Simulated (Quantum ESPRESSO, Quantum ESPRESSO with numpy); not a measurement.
# Strain and the band edges of SnI2 (invented, fluorite type), part 2 of 2

What does a small strain do to the gap and valleys of SnI2 (invented, fluorite type)? The cell was relaxed beforehand at this level; its volume lies 5.0 % over that of the starting entry.

Quantum ESPRESSO 7.5; DFT PBEsol, scalar-relativistic, plane waves, PseudoDojo norm-conserving pseudopotentials.

So far. Step 10 (Ground state of the strained cell: along z, -1 %): The run ends at a pressure of 0.38 GPa.

### Step 14. Ground state of the strained cell: shear along [111], -1 %

The opposite sign, so that central differences cancel the even orders.

The cell differs from the one that the last finished run ended in (a 5.493 → 5.384 Å, b 5.493 → 5.384 Å, c 5.493 → 5.384 Å, α 58.7 → 61.3°, β 58.7 → 61.3°, γ 58.7 → 61.3°).

Contents of relax.in:

```
&CONTROL
  calculation   = 'relax'
  prefix        = 'x'
  outdir        = './tmp'
  pseudo_dir    = './pseudo'
  tprnfor       = .true.
  tstress       = .true.
  forc_conv_thr = 1.5d-04
  etot_conv_thr = 1.0d-06
  nstep         = 40
/
&SYSTEM
  ibrav       = 0
  nat         = 3
  ntyp        = 2
  ecutwfc     = 72.0
  occupations = 'fixed'
  nbnd        = 16
/
&ELECTRONS
  conv_thr         = 1.0d-10
  mixing_beta      = 0.7
  electron_maxstep = 100
/
&IONS
/
ATOMIC_SPECIES
 Sn    118.7100  Sn.upf
 I     126.9045  I.upf
CELL_PARAMETERS angstrom
    -0.076901304    3.806614550    3.806614550
     3.806614550   -0.076901304    3.806614550
     3.806614550    3.806614550   -0.076901304
ATOMIC_POSITIONS crystal
 Sn     0.000000000   0.000000000   0.000000000
 I      0.250000000   0.250000000   0.250000000
 I      0.750000000   0.750000000   0.750000000
K_POINTS automatic
 4 4 4 0 0 0
```

Launch:

```
$ OMP_NUM_THREADS=1 mpirun -n 4 pw.x -nk 4 -in relax.in > relax.out
```

It took 64 s on 4 MPI ranks of Arm Neoverse V1, shared host; peak memory 0.22 GiB.

### Step 15. Strained cell: shear along [111], -1 %

Contents of bands.in:

```
&CONTROL
  verbosity = 'high'
  calculation   = 'bands'
  prefix        = 'x'
  outdir        = './tmp'
  pseudo_dir    = './pseudo'
/
&SYSTEM
  nbnd = 20
  ibrav       = 0
  nat         = 3
  ntyp        = 2
  ecutwfc     = 72.0
  occupations = 'fixed'
/
&ELECTRONS
  diago_full_acc = .true.
  diago_thr_init = 1.0d-9
  conv_thr         = 1.0d-10
  mixing_beta      = 0.7
  electron_maxstep = 100
/
ATOMIC_SPECIES
 Sn    118.7100  Sn.upf
 I     126.9045  I.upf
CELL_PARAMETERS angstrom
    -0.076901304    3.806614550    3.806614550
     3.806614550   -0.076901304    3.806614550
     3.806614550    3.806614550   -0.076901304
ATOMIC_POSITIONS crystal
 Sn     0.000000000   0.000000000   0.000000000
 I      0.251915266   0.251915266   0.251915266
 I      0.748084734   0.748084734   0.748084734
K_POINTS crystal
 6
   0.000000000  0.223004719  0.223004719 1
   0.223004719  0.000000000  0.223004719 1
   0.223004719  0.223004719  0.000000000 1
   0.000000000  0.500000000  0.500000000 1
   0.500000000  0.000000000  0.500000000 1
   0.500000000  0.500000000  0.000000000 1
```

Launch:

```
$ OMP_NUM_THREADS=1 mpirun -n 4 pw.x -nk 4 -in bands.in > bands.out
```

It took 3.8 s on 4 MPI ranks; peak memory 0.22 GiB.

From the highest filled level of the list; bands 1 to 14 are filled. Levels at the listed points:

```
   k1     k2     k3  band 12 (eV)  band 13 (eV)  band 14 (eV)  band 15 (eV)  band 16 (eV)  band 17 (eV)
    0  0.223  0.223        -1.421       -0.9624       -0.8982          1.31         2.551         2.607
0.223      0  0.223        -1.421       -0.9624       -0.8982          1.31         2.551         2.607
0.223  0.223      0        -1.421       -0.9624       -0.8982          1.31         2.551         2.607
    0    0.5    0.5       -0.4137       -0.3505             0         1.708         3.751         3.765
  0.5      0    0.5       -0.4137       -0.3505             0         1.708         3.751         3.765
  0.5    0.5      0       -0.4137       -0.3505             0         1.708         3.751         3.765
```

### Step 16. Deformation potentials

Levels of different cells share no zero. Differences between bands need none; single edges are taken against the potential at the nuclei and a deep semicore band.

This step: DFT PBEsol, scalar-relativistic, plane waves, PseudoDojo norm-conserving pseudopotentials (Quantum ESPRESSO with numpy post-processing).

This step gave:

```yaml
bulk_modulus: 31.4 GPa
conduction_volume_potential: 1.82 eV, from the deepest semicore band
valence_volume_potential: 0.584 eV, from the deepest semicore band
c11: 65 GPa
c12: 14.5 GPa
c44: 2.5 GPa
u_of_the_delta_valleys: 2.538 eV, Herring-Vogt Xi_u of that conduction valley
effective_acoustic_potentials: 2.71 eV, electrons, as the scattering model takes them: the volume part, with a shear part where a uniaxial potential or b and d were obtained; below cubic symmetry the r.m.s. over the strain directions that were run, each counted once
volume_deformation_potential_of_the_gap: 1.236 eV, dE_gap/dlnV
pressure_coefficient_of_the_gap: -39.4 meV/GPa
```

Central differences at +-0.01; hydro per unit volume strain; trig: xy = yz = xz; mean over a degenerate set; potential at the nuclei: smooth potential under a Gaussian of 0.2 Å, mean over atoms; neither reference gives absolute potentials. Deformation, by row:

```csv
strain,band,point,kx (Å⁻¹),ky (Å⁻¹),kz (Å⁻¹),"dE/d(strain), from the electrostatic potential at the nuclei (eV)",the same from the deepest semicore band (eV),lowest branch less the mean (eV),highest branch less the mean (eV)
hydro,conduction,Γ-X 0.45,0.364,0,0,-0.037,1.82,-,-
hydro,valence,X,-0.817,0,0,-1.273,0.584,-,-
zz,conduction,Γ-X 0.45,0.364,0,0,-0.882,0.987,-,-
zz,conduction,Γ-X 0.45,0,0,0.364,1.656,3.525,-,-
zz,valence,X,-0.817,0,0,1.243,3.112,-,-
zz,valence,X,0,0,-0.817,-6.304,-4.435,-,-
trig,conduction,Γ-X 0.45,0.364,0,0,-0.031,-0.08,-,-
trig,valence,X,-0.817,0,0,-0.063,-0.113,-,-
```

One per cent more volume, by uniform scaling, moves the gap of 1.31 eV by +12 meV.

### Step 17. Results

```yaml
bulk_modulus: 31.4 GPa
conduction_volume_potential: 1.82 eV, from the deepest semicore band
valence_volume_potential: 0.584 eV, from the deepest semicore band
c11: 65 GPa
c12: 14.5 GPa
c44: 2.5 GPa
u_of_the_delta_valleys: 2.538 eV, Herring-Vogt Xi_u of that conduction valley
effective_acoustic_potentials: 2.71 eV, electrons, as the scattering model takes them: the volume part, with a shear part where a uniaxial potential or b and d were obtained; below cubic symmetry the r.m.s. over the strain directions that were run, each counted once
volume_deformation_potential_of_the_gap: 1.236 eV, dE_gap/dlnV
pressure_coefficient_of_the_gap: -39.4 meV/GPa
```

What this shows: The gap changes by 1.24 eV per unit of uniform volume strain, and by -39 meV per GPa of hydrostatic pressure. Uniform shrinking of the cell narrows the gap. A stretch along a cube axis splits the equivalent conduction valleys, which repopulates them and changes the conductivity mass. Differences between bands need no reference. Shifts of a single edge depend on the reference, and neither one used here is absolute. Spin–orbit coupling is left out, which can shift and split bands of the heavier elements. The structure was built on a prototype and is not known to exist; its stability against other structures was not tested.

[Launcher and loader lines and one remark on files are left out of these logs.]

[Logs are printed without paths, hosts, clocks, repeated set-up lines and the standing remarks that a program may print on its own settings, such as how far it seeks lower states.]

[Hosts, paths, dates, database ids (printed as entryN), source tags and the programs' standing remarks are cut or masked in the printed files.]
